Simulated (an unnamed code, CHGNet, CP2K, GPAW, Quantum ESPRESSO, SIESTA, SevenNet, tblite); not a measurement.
## Atom list for Random cubic perovskite-type alloy of BaTiO3 and PbTiO3 (40 atoms)

The starting structure: Cubic perovskite-type BaTiO3, 2 x 2 x 2 conventional cells, 4 of 8 Ba sites given to Pb at random (x = 0.500), lattice by Vegard's rule (cell 3.985, 3.985, 3.985, 90, 90, 90); not relaxed, displaced by a Gaussian of 0.02 Å. Then every atom was moved at random, 0.03 Å r.m.s. a Cartesian component.

Calculated values (unnamed code, Kohn-Sham DFT, PBE, PAW, plane waves; cutoff 420 eV, Γ point, fermi-dirac smearing of 0.05 eV) for the built cell with every atom moved at random.

Cell vectors (Å):

```
7.970 0.000 0.000
0.000 7.970 0.000
0.000 0.000 7.970
```

Positions (Å):

```
1 Pb 7.925 7.953 0.044
2 Ti 2.097 1.992 1.998
3 O 2.041 2.022 7.907
4 O 0.017 1.936 2.038
5 O 2.028 0.043 2.047
6 Pb 7.914 7.904 4.056
7 Ti 1.958 1.984 5.974
8 O 2.018 1.925 4.009
9 O 7.941 1.950 5.931
10 O 2.013 7.884 5.978
11 Ba 0.004 4.003 7.967
12 Ti 1.965 5.934 1.967
13 O 2.007 5.991 7.937
14 O 7.940 5.974 1.973
15 O 2.022 4.010 1.999
16 Pb 7.938 4.001 3.978
17 Ti 1.896 5.945 5.941
18 O 2.062 5.910 3.975
19 O 7.931 5.960 5.993
20 O 1.912 3.947 5.942
21 Pb 3.995 7.936 0.013
22 Ti 6.058 1.928 1.928
23 O 6.052 2.018 0.009
24 O 3.948 1.975 1.949
25 O 6.013 7.957 1.982
26 Ba 4.004 0.006 3.984
27 Ti 6.021 1.969 5.966
28 O 5.976 1.975 4.038
29 O 3.918 1.938 5.922
30 O 6.060 7.933 6.051
31 Ba 3.952 3.970 7.944
32 Ti 5.972 5.903 2.043
33 O 6.013 5.966 7.941
34 O 3.995 5.947 2.017
35 O 5.955 3.962 1.939
36 Ba 3.953 3.977 3.954
37 Ti 5.968 5.945 5.930
38 O 6.039 6.024 4.000
39 O 3.962 5.967 5.951
40 O 5.931 3.976 6.026
```

**Question.** What force acts on each atom, and what charge does it carry?

Columns: atom, q, fx, fy, fz (forces in eV/Å, q the Löwdin charge in e).

```
1 0.94 0.062 -0.204 -0.104
2 1.33 -0.185 -1.756 -0.029
3 -0.83 -0.555 -0.110 0.669
4 -0.76 -1.179 0.534 -0.072
5 -0.78 -0.241 -0.179 -0.235
6 0.95 0.435 0.565 -0.231
7 1.33 0.899 -0.219 0.003
8 -0.81 -0.302 0.481 -0.606
9 -0.74 -0.312 -0.066 0.037
10 -0.77 -0.445 -0.174 -0.084
11 1.75 -0.139 -0.207 -0.029
12 1.34 -0.390 0.346 -0.101
13 -0.81 0.342 -0.253 1.102
14 -0.77 0.653 0.122 0.110
15 -0.84 -0.464 0.206 0.077
16 0.93 0.262 -0.551 0.045
17 1.33 -0.058 1.238 -0.360
18 -0.81 -0.196 0.159 -0.323
19 -0.76 0.769 -0.253 -0.160
20 -0.85 0.066 0.119 0.044
21 0.95 -0.231 -0.315 -0.438
22 1.33 1.922 -1.114 -0.185
23 -0.79 -0.522 0.075 0.681
24 -0.81 0.119 0.256 0.219
25 -0.77 -0.490 0.769 0.006
26 1.75 -0.401 -0.116 0.262
27 1.33 0.263 -0.436 -1.178
28 -0.82 -0.272 0.346 -0.153
29 -0.88 0.482 -0.074 0.290
30 -0.77 -0.368 0.579 0.151
31 1.76 0.347 0.223 -0.335
32 1.33 -0.378 -0.765 -1.274
33 -0.83 0.136 0.404 0.744
34 -0.85 0.417 0.398 -0.203
35 -0.84 -0.098 0.626 0.533
36 1.76 0.142 -0.261 0.548
37 1.32 -1.438 -0.199 0.928
38 -0.77 0.152 0.042 -0.492
39 -0.88 0.964 -0.137 0.130
40 -0.85 0.231 -0.101 0.011
```

Only the Γ point is sampled, in a cell whose shortest periodic width is 8 Å. The Löwdin charges lack the electrons that the projection spills, 0.051 e an atom on average.

The r.m.s. force component is 0.521 eV/Å; the longest force, 2.23 eV/Å, acts on Ti22.

Cost of the run (unnamed code, SCF, PBE, BaTi2PbO6, 40 atoms, k-mesh 1×1×1, cutoff 420 eV): 2.6 s of wall time on 8 threads of Arm Neoverse V2, shared host.

[Logs are printed without paths, hosts, clocks, repeated set-up lines and the standing remarks that a program may print on its own settings, such as how far it seeks lower states.]

[Hosts, paths, dates, database ids (printed as entryN), source tags and the programs' standing remarks are cut or masked in the printed files.]

[This study's Quantum ESPRESSO runs used version 7.5.]
